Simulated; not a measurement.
# Simulated STM of Ta(100)-p(2x2)-C, bridge site

Wanted: filled- and empty-state images of Ta(100)-p(2x2)-C, bridge site.

Main program and level: unnamed code; plane-wave DFT, PBEsol, built-in PAW, in the first sound run; inputs show where later runs differ.

### Step 1. Starting point

The cell holds 21 atoms: 20 Ta and 1 C. Its edges and angles: a = 6.620 Å, b = 6.620 Å, c = 25.505 Å, α = 90.0°, β = 90.0°, γ = 90.0°. Vacuum lies along c.

### Step 2. Relaxing the slab

The structure is relaxed first, because levels and dipoles at a surface follow the positions of the outer atoms.

Contents of input.yaml:

```yaml
crystal:
  lattice:
    - [6.62, 0.0, 0.0]
    - [0.0, 6.62, 0.0]
    - [0.0, 0.0, 25.505375029]
  atoms:
    - { symbol: Ta, position: [0.0, 0.0, 0.3332630863] }
    - { symbol: Ta, position: [0.0, 0.5, 0.3332630863] }
    - { symbol: Ta, position: [0.5, 0.0, 0.3332630863] }
    - { symbol: Ta, position: [0.5, 0.5, 0.3332630863] }
    - { symbol: Ta, position: [0.25, 0.25, 0.3981513696] }
    - { symbol: Ta, position: [0.25, 0.75, 0.3981513696] }
    - { symbol: Ta, position: [0.75, 0.25, 0.3981513696] }
    - { symbol: Ta, position: [0.75, 0.75, 0.3981513696] }
    - { symbol: Ta, position: [0.0, 0.0, 0.4630396529] }
    - { symbol: Ta, position: [0.0, 0.5, 0.4630396529] }
    - { symbol: Ta, position: [0.5, 0.0, 0.4630396529] }
    - { symbol: Ta, position: [0.5, 0.5, 0.4630396529] }
    - { symbol: Ta, position: [0.25, 0.25, 0.5279279362] }
    - { symbol: Ta, position: [0.25, 0.75, 0.5279279362] }
    - { symbol: Ta, position: [0.75, 0.25, 0.5279279362] }
    - { symbol: Ta, position: [0.75, 0.75, 0.5279279362] }
    - { symbol: Ta, position: [0.0, 0.0, 0.5928162194] }
    - { symbol: Ta, position: [0.0, 0.5, 0.5928162194] }
    - { symbol: Ta, position: [0.5, 0.0, 0.5928162194] }
    - { symbol: Ta, position: [0.5, 0.5, 0.5928162194] }
    - { symbol: C, position: [0.25, 0.0, 0.6667369137] }
kpoints:
  mp_grid: { grid: [4, 4, 1] }
hamiltonian:
  xc: pbesol
scf:
  occupations: { method: fermi_dirac, width: 0.1 }
  convergence: { dr2_threshold: 1.0e-08 }
efield:
  axis: 3
  dipole_correction: true
  ramp_position: 0.97
  ramp_width: 0.06
relax:
  f_tol: 0.015
  max_steps: 90
  constraints: [{ sites: [0, 1, 2, 3, 4, 5, 6, 7] }]
output:
  write_potential: true
  write_density: true
  volumetric_format: npy
```

On the command line:

```console
dft run input.yaml --threads 4 --pin off --max-ram 6144MiB --backend cpu --events-out ev --progress --plain --runs-dir out
```

Numbers of over 12 decimals in the logs are rounded to 6 here.

The program printed:

```text
Engine: dft, aarch64-unknown-linux-gnu
Pseudopotentials: kind: paw
Pseudopotential: Ta, paw, valence charge 13, recommended cutoff 420 eV (normal), Ta.paw
Pseudopotential: C, paw, valence charge 4, recommended cutoff 420 eV (normal), C.paw
Functional definition: PBEsol
  exchange = pbesol_x
  correlation = pbesol_c
Crystal: 21 atoms, lattice volume = 1117.758 Å³
Basis set: ecut = 420 eV, 21813 PW (Γ), exchange–correlation on 90×90×360 points (8 copies of the dense FFT grid, shifted against one another)
Bands: 159, of which v1, the nominal top of the filled ones, is band 132 counted from 1 (131 counted from 0)
Symmetry: 4 space group operations
Space group: Pmm2 (ITA 25), of the structure as read, at distance tolerance 1.0e-4 Å
k-points: 9 of 16
Non-local potential: Ta, projectors of the file, l = 0: 3, l = 1: 2, l = 2: 2, l = 3: 1
Non-local potential: C, projectors of the file, l = 0: 2, l = 1: 2, l = 2: 1
PAW form: soft (Blöchl's): semilocal exchange-correlation on the pseudo side does not see the compensation charge
PAW frozen core: Ta, regenerated for the run's functional, and the local potential with it (the file was generated under x = pbe(κ = 0.804, μ = 0.219515), c = pbe(β = 0.066725))
PAW frozen core: C, regenerated for the run's functional, and the local potential with it (the file was generated under x = pbe(κ = 0.804, μ = 0.219515), c = pbe(β = 0.066725))
PAW one-centre angular grid: Ta, 590 points (default); XC on 64 Gauss nodes
PAW one-centre angular grid: C, 110 points (default); XC on 64 Gauss nodes
Initial density: superposition of atomic densities (neutral atoms: chi_scale 0, normalization atom), corrected by the library's trained network
Initial wavefunctions: pseudopotential atomic-orbital guess
Functional: x = pbesol(κ = 0.804, μ = 0.123457), c = pbesol(β = 0.046)
SCF iter   1: F=—  HF=-196356.571613 eV  |F-HF|=—  |Δ(HF+E_count)|=         —  Δρ=9.87e-3  dr2=1.34e1  ethr=1.77e-3  p=-0.332 e·Å  D=-5.38e-2 V/Å  ΔV_dip=1.37 eV  dr2_dipole=2.85e-1  V_vac-E_F(+/−)=5.59/4.22 eV  ⟨swp⟩=12.7  Hψ=7450  notcnv=0
efield: sawtooth ramp at fractional position 0.9700 (set: `efield.ramp_position`, or a place that a band, a saddle search or an elastic batch's reference lends), width 0.0600; the density the first Hamiltonian is built on has a dipole p = -0.332 e·Å; the dipole correction subtracts the counter field D = -5.38e-2 V/Å, which shifts the + side's vacuum level by +1.37 eV against the − side's; the planar-averaged density in the ramp window peaks in size at 4.6e-5 e/Å³
preconditioner: auto → LDOS  [metal: Δε(μ)=0.007 eV  Ē_g=3.453 eV  σ=0.100 eV  W_gap=0.02  n_scr=188 (ndim 8)  ℏωp=11.3 eV  f_vac=0.568  D(μ)=25.60/eV (n_scr^D=148)  β→1.0]
SCF iter   2: F=—  HF=-196356.135256 eV  |F-HF|=—  |Δ(HF+E_count)|=   4.36e-1  Δρ=3.74e-3  dr2=1.02e0  ethr=1.77e-3  p=-0.288 e·Å  D=-4.66e-2 V/Å  ΔV_dip=1.19 eV  dr2_dipole=3.25e-2  V_vac-E_F(+/−)=5.18/3.99 eV  ⟨swp⟩=4.1  Hψ=2256  notcnv=0
SCF iter   3: F=—  HF=-196356.100524 eV  |F-HF|=—  |Δ(HF+E_count)|=   3.47e-2  Δρ=9.53e-4  dr2=5.91e-2  ethr=3.86e-4  p=-0.274 e·Å  D=-4.43e-2 V/Å  ΔV_dip=1.13 eV  dr2_dipole=9.60e-4  V_vac-E_F(+/−)=5.18/4.05 eV  ⟨swp⟩=2.1  Hψ=1780  notcnv=0
SCF iter   4: F=—  HF=-196356.102109 eV  |F-HF|=—  |Δ(HF+E_count)|=   1.58e-3  Δρ=2.83e-4  dr2=3.77e-3  ethr=2.24e-5  p=-0.268 e·Å  D=-4.34e-2 V/Å  ΔV_dip=1.11 eV  dr2_dipole=6.39e-4  V_vac-E_F(+/−)=5.14/4.04 eV  ⟨swp⟩=2.1  Hψ=1675  notcnv=0
SCF iter   5: F=—  HF=-196356.102335 eV  |F-HF|=—  |Δ(HF+E_count)|=   2.26e-4  Δρ=6.63e-5  dr2=1.45e-4  ethr=1.43e-6  p=-0.264 e·Å  D=-4.27e-2 V/Å  ΔV_dip=1.09 eV  dr2_dipole=9.89e-9  V_vac-E_F(+/−)=5.13/4.04 eV  ⟨swp⟩=2.6  Hψ=1897  notcnv=0
SCF iter   6: F=—  HF=-196356.102327 eV  |F-HF|=—  |Δ(HF+E_count)|=   7.88e-6  Δρ=2.02e-5  dr2=1.50e-5  ethr=5.48e-8  p=-0.263 e·Å  D=-4.26e-2 V/Å  ΔV_dip=1.09 eV  dr2_dipole=1.89e-6  V_vac-E_F(+/−)=5.13/4.04 eV  ⟨swp⟩=3.1  Hψ=2384  notcnv=0
SCF iter   7: F=—  HF=-196356.102002 eV  |F-HF|=—  |Δ(HF+E_count)|=   3.25e-4  Δρ=5.30e-6  dr2=8.28e-7  ethr=5.69e-9  p=-0.263 e·Å  D=-4.25e-2 V/Å  ΔV_dip=1.09 eV  dr2_dipole=1.07e-9  V_vac-E_F(+/−)=5.13/4.04 eV  ⟨swp⟩=2.4  Hψ=2153  notcnv=0
SCF iter   8: F=—  HF=-196356.102003 eV  |F-HF|=—  |Δ(HF+E_count)|=   4.25e-7  Δρ=2.12e-6  dr2=1.92e-7  ethr=3.14e-10  p=-0.263 e·Å  D=-4.25e-2 V/Å  ΔV_dip=1.08 eV  dr2_dipole=1.29e-9  V_vac-E_F(+/−)=5.13/4.04 eV  ⟨swp⟩=2.9  Hψ=2812  notcnv=0
SCF iter   9: F=—  HF=-196356.102003 eV  |F-HF|=—  |Δ(HF+E_count)|=   9.59e-8  Δρ=7.67e-7  dr2=1.66e-8  ethr=7.28e-11  p=-0.262 e·Å  D=-4.25e-2 V/Å  ΔV_dip=1.08 eV  dr2_dipole=2.70e-9  V_vac-E_F(+/−)=5.13/4.04 eV  ⟨swp⟩=2.4  Hψ=2376  notcnv=0
SCF iter  10: F=-196356.102003 eV  HF=-196356.102003 eV  |F-HF|=1.72e-9  |Δ(HF+E_count)|=   2.36e-8  Δρ=2.60e-7  dr2=1.99e-9  ethr=3.79e-12  p=-0.262 e·Å  D=-4.25e-2 V/Å  ΔV_dip=1.08 eV  dr2_dipole=3.23e-13  V_vac-E_F(+/−)=5.13/4.04 eV  ⟨swp⟩=11.2  Hψ=10224  notcnv=0
SCF 1 converged in 10 iterations: F = -196356.102003 eV  dr2 = 1.99e-9
  greatest PAW one-centre occupation: 1.000 electrons in one spin orbital (limit 2), on the Ta atom at site 15 (counted from 0), in its partial waves of l = 0
relax step   1: F+E_penalty+E_count = -196356.10200264 eV  Δ(F+E_penalty+E_count) = +0.000e0 eV  max|allowed force component| = 4.752e0 eV/Å  Δτ_max = 0.0000 Å  (10 SCF iters, accepted)
Initial density: handed on by an earlier stage of this run
Initial wavefunctions: those handed on with the density
iter 1 solved again at ethr=2.22e-3 eV; its pass at ethr=3.10e-3 eV (dr2=5.85e0 eV) is discarded
SCF iter   1: F=—  HF=-196358.042289 eV  |F-HF|=—  |Δ(HF+E_count)|=         —  Δρ=8.38e-3  dr2=6.09e0  ethr=2.22e-3  p=-0.262 e·Å  D=-4.25e-2 V/Å  ΔV_dip=1.08 eV  dr2_dipole=1.72e0  V_vac-E_F(+/−)=5.18/4.09 eV  ⟨swp⟩=1.1  Hψ=4426  notcnv=0
efield: sawtooth ramp at fractional position 0.9700 (set: `efield.ramp_position`, or a place that a band, a saddle search or an elastic batch's reference lends), width 0.0600; the density the first Hamiltonian is built on has a dipole p = -0.262 e·Å; the dipole correction subtracts the counter field D = -4.25e-2 V/Å, which shifts the + side's vacuum level by +1.08 eV against the − side's; the planar-averaged density in the ramp window peaks in size at 3.6e-6 e/Å³
preconditioner: auto → LDOS  [metal: Δε(μ)=0.035 eV  Ē_g=3.440 eV  σ=0.100 eV  W_gap=0.09  n_scr=188 (ndim 8)  ℏωp=11.3 eV  f_vac=0.570  D(μ)=23.89/eV (n_scr^D=130)  β→1.0]
[...]
efield: sawtooth ramp at fractional position 0.9700 (set: `efield.ramp_position`, or a place that a band, a saddle search or an elastic batch's reference lends), width 0.0600; the density the first Hamiltonian is built on has a dipole p = 0.020 e·Å; the dipole correction subtracts the counter field D = 3.31e-3 V/Å, which shifts the + side's vacuum level by -0.08 eV against the − side's; the planar-averaged density in the ramp window peaks in size at 3.1e-6 e/Å³
preconditioner: auto → LDOS  [metal: Δε(μ)=0.017 eV  Ē_g=3.671 eV  σ=0.100 eV  W_gap=0.04  n_scr=188 (ndim 8)  ℏωp=11.3 eV  f_vac=0.584  D(μ)=21.10/eV (n_scr^D=110)  β→1.0]
SCF iter   2: F=—  HF=-196360.694504 eV  |F-HF|=—  |Δ(HF+E_count)|=   4.63e-4  Δρ=1.53e-4  dr2=1.30e-3  ethr=3.65e-6  p=0.020 e·Å  D=3.17e-3 V/Å  ΔV_dip=-0.08 eV  dr2_dipole=6.13e-5  V_vac-E_F(+/−)=3.96/4.04 eV  ⟨swp⟩=2.0  Hψ=2142  notcnv=0
SCF iter   3: F=—  HF=-196360.694442 eV  |F-HF|=—  |Δ(HF+E_count)|=   6.14e-5  Δρ=5.56e-5  dr2=1.53e-4  ethr=4.93e-7  p=0.020 e·Å  D=3.31e-3 V/Å  ΔV_dip=-0.08 eV  dr2_dipole=9.19e-6  V_vac-E_F(+/−)=3.96/4.04 eV  ⟨swp⟩=2.1  Hψ=2360  notcnv=0
SCF iter   4: F=—  HF=-196360.694432 eV  |F-HF|=—  |Δ(HF+E_count)|=   1.08e-5  Δρ=1.16e-5  dr2=4.28e-6  ethr=5.81e-8  p=0.021 e·Å  D=3.32e-3 V/Å  ΔV_dip=-0.08 eV  dr2_dipole=8.10e-8  V_vac-E_F(+/−)=3.96/4.04 eV  ⟨swp⟩=2.8  Hψ=2381  notcnv=0
SCF iter   5: F=—  HF=-196360.694094 eV  |F-HF|=—  |Δ(HF+E_count)|=   3.37e-4  Δρ=3.79e-6  dr2=4.11e-7  ethr=1.62e-9  p=0.021 e·Å  D=3.34e-3 V/Å  ΔV_dip=-0.09 eV  dr2_dipole=3.58e-8  V_vac-E_F(+/−)=3.96/4.04 eV  ⟨swp⟩=2.9  Hψ=2514  notcnv=0
SCF iter   6: F=—  HF=-196360.694095 eV  |F-HF|=—  |Δ(HF+E_count)|=   3.55e-7  Δρ=1.23e-6  dr2=4.57e-8  ethr=1.56e-10  p=0.021 e·Å  D=3.35e-3 V/Å  ΔV_dip=-0.09 eV  dr2_dipole=2.63e-9  V_vac-E_F(+/−)=3.96/4.04 eV  ⟨swp⟩=2.3  Hψ=2262  notcnv=0
SCF iter   7: F=-196360.694095 eV  HF=-196360.694095 eV  |F-HF|=5.06e-9  |Δ(HF+E_count)|=   3.91e-8  Δρ=5.10e-7  dr2=8.54e-9  ethr=3.79e-12  p=0.021 e·Å  D=3.36e-3 V/Å  ΔV_dip=-0.09 eV  dr2_dipole=6.25e-10  V_vac-E_F(+/−)=3.96/4.04 eV  ⟨swp⟩=11.1  Hψ=10810  notcnv=0
SCF 18 converged in 7 iterations: F = -196360.694095 eV  dr2 = 8.54e-9
relax step  18: F+E_penalty+E_count = -196360.69409465 eV  Δ(F+E_penalty+E_count) = -3.370e-4 eV  max|allowed force component| = 5.944e-3 eV/Å  Δτ_max = 0.0062 Å  (7 SCF iters, accepted)
NSCF: frozen V_eff on 9 k-points
the band table was solved once a step of the walk had ended and its energy, with any forces and stress, was formed, with the checks that follow a solve (5976 applications of the Hamiltonian). They found nothing against the state; the energy, forces and stress were not computed again (output.eigenvalues in the input reference)
WARN: The output density's exchange-correlation potential varies sharply where the density is thin. Do not read a vacuum level from v_tot or v_xc, or from such a field of the output density. On a cell that repeats whose density bears no net charge and no dipole along the vacuum's axis use v_es (v_loc + v_h of the components); under efield.dipole_correction with no amplitude use v_es + v_field, which holds any externa [...]
SCF converged after 7 iterations
Free energy (F): -196360.694095 eV
Harris-Foulkes:  -196360.694095 eV  (|F-HF|=5.06e-9)
Internal energy: -196359.984020 eV  (E = F + TS)
E sigma→0 (E₀):  -196360.339057 eV
Entropy (-TS):   -0.710075 eV (-33.813 meV/atom)
Fermi energy:    3.553336 eV
Dipole field:    D = 0.003377 V/Å  (p = 0.020860 e·Å, saw-weighted, corrected)
Work function:   Φ+ = 3.9552 eV   Φ− = 4.0413 eV
Levels:          The Fermi level and band energies are counted from a zero that moves with the ramp; work functions are not
--- Per-component energies (eV) ---
  E_band       = -6083.414552
  E_kinetic    = 7381.485336
  E_local      = -295874.950664  (includes V_loc(G=0)·N_el)
  E_nonlocal   = 381.614494
  E_hartree    = 144219.514502
  E_xc         = -4365.016348
  E_vxc        = -4106.124927  (∫ρ·V_xc dr)
  E_paw        = -165543.540924  (= ΣΔE_a)
  E_vpaw       = -2305.290816  (= ΣTr[D̂ρ^β])
  E_aug_tail   = 0.002830  (compensation charges beyond the density's cutoff)
  E_efield     = 0.000035  (sawtooth field / dipole correction)
  E_vefield    = 0.841444  (∫n·V_field dr)
  E_ewald      = 117436.612689
  E_core_change = 4.294030  (= ΣΔE_core)
  E_smearing   = -0.710075  (= −TS)
  E_closure    = 0.000000  (closes the sum)
  Σ components = -196360.694095   (vs F -196360.694095, Δ=0.00e0)
--- Forces (eV/Å), atoms counted from 1 ---
  atom   1  Ta     0.02794554     0.00000000     1.67477250
  atom   2  Ta    -0.01215615     0.00000000     1.75004992
  atom   3  Ta    -0.02794554     0.00000000     1.67477250
  atom   4  Ta     0.01215615     0.00000000     1.75004992
  atom   5  Ta     0.00000000    -0.08656959    -1.63291232
  atom   6  Ta     0.00000000     0.08656959    -1.63291232
  atom   7  Ta     0.00000000     0.00170770    -1.79103956
  atom   8  Ta     0.00000000    -0.00170770    -1.79103956
  atom   9  Ta    -0.00476581     0.00000000     0.00012609
  atom  10  Ta    -0.00344890     0.00000000    -0.00129557
  atom  11  Ta     0.00476581     0.00000000     0.00012609
  atom  12  Ta     0.00344890     0.00000000    -0.00129557
  atom  13  Ta     0.00000000     0.00594367    -0.00267549
  atom  14  Ta     0.00000000    -0.00594367    -0.00267549
  atom  15  Ta     0.00000000    -0.00235612    -0.00005365
  atom  16  Ta     0.00000000     0.00235612    -0.00005365
  atom  17  Ta     0.00134331     0.00000000     0.00116648
  atom  18  Ta    -0.00416011     0.00000000     0.00061218
  atom  19  Ta    -0.00134331     0.00000000     0.00116648
  atom  20  Ta     0.00416011     0.00000000     0.00061218
  atom  21  C      0.00000000     0.00000000     0.00254069
  max |Σ_I F_I| component: 4.18e-5 eV/Å
--- Band table (eV; the first three rows and the last of 9) ---
  k-point 0: bands = [... 128 lower, 3.4981, 3.5254, 3.6111, 3.7390, 3.9383, 4.0189, 4.0385, 4.0640, ... 23 higher]
  k-point 1: bands = [... 128 lower, 3.3810, 3.5056, 3.5296, 3.6057, 3.6146, 3.8008, 3.8048, 3.9784, ... 23 higher]
  k-point 2: bands = [... 128 lower, 3.2288, 3.3849, 3.4445, 3.5229, 3.5660, 3.6249, 3.6770, 3.6910, ... 23 higher]
  k-point 8: bands = [... 128 lower, 2.6601, 2.6895, 2.7467, 2.8050, 2.8398, 3.3404, 3.8392, 3.8866, ... 23 higher]
--- Relaxed structure (18 steps of the walk, 17 accepted, 0 SCFs on fresh bases) ---
  F+E_penalty+E_count = -196360.69409465 eV   max|allowed force component| = 5.944e-3 eV/Å
  atoms:
    - { symbol: Ta, position: [0.0, 0.0, 0.3332630863] }
    - { symbol: Ta, position: [0.0, 0.500000, 0.3332630863] }
    - { symbol: Ta, position: [0.500000, 0.0, 0.3332630863] }
    - { symbol: Ta, position: [0.500000, 0.500000, 0.3332630863] }
    - { symbol: Ta, position: [0.250000, 0.250000, 0.3981513696] }
    - { symbol: Ta, position: [0.250000, 0.750000, 0.3981513696] }
    - { symbol: Ta, position: [0.750000, 0.250000, 0.3981513696] }
    - { symbol: Ta, position: [0.750000, 0.750000, 0.3981513696] }
    - { symbol: Ta, position: [-0.000113861, 0.0, 0.460891] }
    - { symbol: Ta, position: [0.00149214, 0.500000, 0.461008] }
    - { symbol: Ta, position: [0.500114, 0.0, 0.460891] }
    - { symbol: Ta, position: [0.498508, 0.500000, 0.461008] }
    - { symbol: Ta, position: [0.250000, 0.244675, 0.528699] }
    - { symbol: Ta, position: [0.250000, 0.755325, 0.528699] }
    - { symbol: Ta, position: [0.750000, 0.252625, 0.525271] }
    - { symbol: Ta, position: [0.750000, 0.747375, 0.525271] }
    - { symbol: Ta, position: [-0.045146, 0.0, 0.592920] }
    - { symbol: Ta, position: [-0.0036073, 0.500000, 0.579654] }
    - { symbol: Ta, position: [0.545146, 0.0, 0.592920] }
    - { symbol: Ta, position: [0.503607, 0.500000, 0.579654] }
    - { symbol: C, position: [0.250000, 0.0, 0.584568] }
```

The job ended after 16 min (4 threads of Arm Neoverse V1, shared host; peak memory 3.6 GiB; 61 min of CPU time).

Relaxation path:

```tsv
step	energy less that of the first step (eV)	largest force component (eV/Å)
1	0.0000	4.7520
2	-1.6665	4.6518
3	-2.8695	2.4907
4	-3.2419	0.6442
5	-3.4131	0.2782
6	-3.4487	0.3512
7	-3.4745	0.1239
8	-3.4935	0.5131
9	-3.5569	0.9757
10	-3.8722	1.5995
11	-4.3091	0.9857
12	-4.5425	0.4997
13	-4.5321	0.6104
14	-4.5836	0.1686
15	-4.5846	0.2264
16	-4.5857	0.1797
17	-4.5918	0.0298
18	-4.5921	0.0059
```

Relaxation step 13 was tried and not accepted.

The run keeps the 4 symmetry operations that it works with, so distortions that break them were not tested.

The atoms that moved most (Å):

```tsv
atom	dx	dy	dz	length
C21	0.000	0.000	-2.096	2.096
Ta18	-0.024	0.000	-0.336	0.337
Ta20	0.024	0.000	-0.336	0.337
Ta17	-0.299	0.000	0.003	0.299
Ta19	0.299	0.000	0.003	0.299
Ta16	0.000	-0.017	-0.068	0.070
Ta15	0.000	0.017	-0.068	0.070
Ta11	0.001	0.000	-0.055	0.055
```

This step gave:

```
energy at zero smearing        : -196360.3391 eV
work function, upper face      : 3.955 eV
work function, lower face      : 4.041 eV
dipole along the normal        : 0.02086 e·Å
step between the vacuum levels : -0.08612 eV
```

The relaxation took 18 steps and lowered the energy by 4.6 eV; the largest force on the free atoms ends at 0.0059 eV/Å.

The work function of the upper face is 3.96 eV.

[end of part 1 of 3]

[Logs are printed without paths, hosts, clocks, repeated set-up lines and the standing remarks that a program may print on its own settings, such as how far it seeks lower states.]

[Hosts, paths, dates, database ids (printed as entryN), source tags and the programs' standing remarks are cut or masked in the printed files.]
